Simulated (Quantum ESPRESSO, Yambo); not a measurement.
An input for Quantum ESPRESSO 7.5 (Hf2CO2 (MXene monolayer)):

```
&control
  calculation = 'nscf'
  prefix = 'x'
  outdir = 'o'
  pseudo_dir = 'pseudo'
/
&system
  ibrav = 0
  nat = 5
  ntyp = 3
  ecutwfc = 74.0
  nbnd = 39
  force_symmorphic = .true.
/
&electrons
  conv_thr = 1e-9
  electron_maxstep = 80
  diago_full_acc = .true.
  diago_thr_init = 5e-6
/
ATOMIC_SPECIES
  C 12.011 C.upf
  Hf 178.49 Hf.upf
  O 15.999 O.upf
CELL_PARAMETERS angstrom
  3.2699808580 -0.0000000000 0.0000000000
  -1.6349904290 2.8318864930 0.0000000000
  0.0000000000 0.0000000000 18.0000000000
ATOMIC_POSITIONS crystal
  C 0.0000000000 0.0000000000 0.5000000000
  Hf 0.3333333333 0.6666666667 0.5765736069
  Hf 0.6666666667 0.3333333333 0.4234263931
  O 0.6666666667 0.3333333333 0.6280473327
  O 0.3333333333 0.6666666667 0.3719526673
K_POINTS automatic
  9 9 1 0 0 0
```

```sh
OMP_NUM_THREADS=1 mpirun -n 8 pw.x -nk 4 -in pw.in > pw.out
```

Question: How long will it take on 8 MPI ranks of Intel Xeon 6975P-C (Granite Rapids), shared host, and how much memory?

It took 17 s; on shared hardware allow 8.7 s to 35 s. Peak host memory was 0.73 GiB.

[Paths, hosts, dates, memory and timing lines, banners, echoed tables and standing remarks are left out of the program output.]

[Logs are printed without paths, hosts, clocks, repeated set-up lines and the standing remarks that a program may print on its own settings, such as how far it seeks lower states.]

[Runs of the session that timed out or met a known fault of the program may be left out.]

[Hosts, paths, dates, database ids (printed as entryN), source tags and the programs' standing remarks are cut or masked in the printed files.]
